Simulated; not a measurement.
# Calculated records

**Simulated STM of Fe(111)**

The cell holds 11 atoms: 11 Fe. Cell: a = 4.059 Å, b = 4.059 Å, c = 25.285 Å, α = 90.0°, β = 90.0°, γ = 120.0°. Vacuum lies along c.

- method: plane-wave DFT, PBE-D3(BJ), built-in PAW; Tersoff-Hamann images (and 1 further level or step)
- program: unnamed code
- settings of one run: cutoff 420 eV, 18×18×1 k-mesh, Fermi-Dirac occupations, smearing width 0.05 eV, collinear spin, surface Fe(111), biases (-0.3, -1, -2, 0.3, 1, 2) V, heights (2.5, 4) Å, PAW set soft 2, starting moments 2.5 2.5 2.5 2.5 2.5 2.5 2.5 2.5 2.5 2.5 2.5 μB
- cost: 4 runs, 4.6 min in all on 8 threads of Intel Xeon at 2.60GHz (Ice Lake), shared host (the runs of this entry)
- notes: The run is spin-polarised, with a total moment of 27.26 μB a cell (absolute 28.43). The program’s warnings: dispersion switch in reach, moment headroom below auto and xc potential rough in thin density. The in-plane cell was held at the value typed in, not relaxed.
- work function: 3.91 eV
- filled states, sample bias -0.3 V, setpoint the mean density at 2.5 Å: corrugation 0.43 Å, highest over Fe
- filled states, sample bias -0.3 V, setpoint the mean density at 4 Å: corrugation 0.12 Å, highest over Fe
- filled states, sample bias -1 V, setpoint the mean density at 2.5 Å: corrugation 0.42 Å, highest over Fe
- filled states, sample bias -1 V, setpoint the mean density at 4 Å: corrugation 0.12 Å, highest over Fe
- filled states, sample bias -2 V, setpoint the mean density at 2.5 Å: corrugation 0.32 Å, highest over Fe
- filled states, sample bias -2 V, setpoint the mean density at 4 Å: corrugation 0.10 Å, highest over Fe
- empty states, sample bias +0.3 V, setpoint the mean density at 2.5 Å: corrugation 0.25 Å, highest over Fe
- empty states, sample bias +0.3 V, setpoint the mean density at 4 Å: corrugation 0.072 Å, highest over Fe
- empty states, sample bias +1 V, setpoint the mean density at 2.5 Å: corrugation 0.37 Å, highest over Fe
- empty states, sample bias +1 V, setpoint the mean density at 4 Å: corrugation 0.096 Å, highest over Fe
- empty states, sample bias +2 V, setpoint the mean density at 2.5 Å: corrugation 0.56 Å, highest over Fe
- empty states, sample bias +2 V, setpoint the mean density at 4 Å: corrugation 0.17 Å, highest over Fe

The bright spots lie over Fe in the filled states and over Fe in the empty states, with corrugations from 0.072 to 0.56 Å. Between 3 and 5 Å the density falls as exp(−2κz) with κ from 0.88 to 1.11 Å⁻¹, so the current drops by a factor of 5.8 to 9.1 per ångström.

[Hosts, paths, dates, database ids (printed as entryN), source tags and the programs' standing remarks are cut or masked in the printed files.]
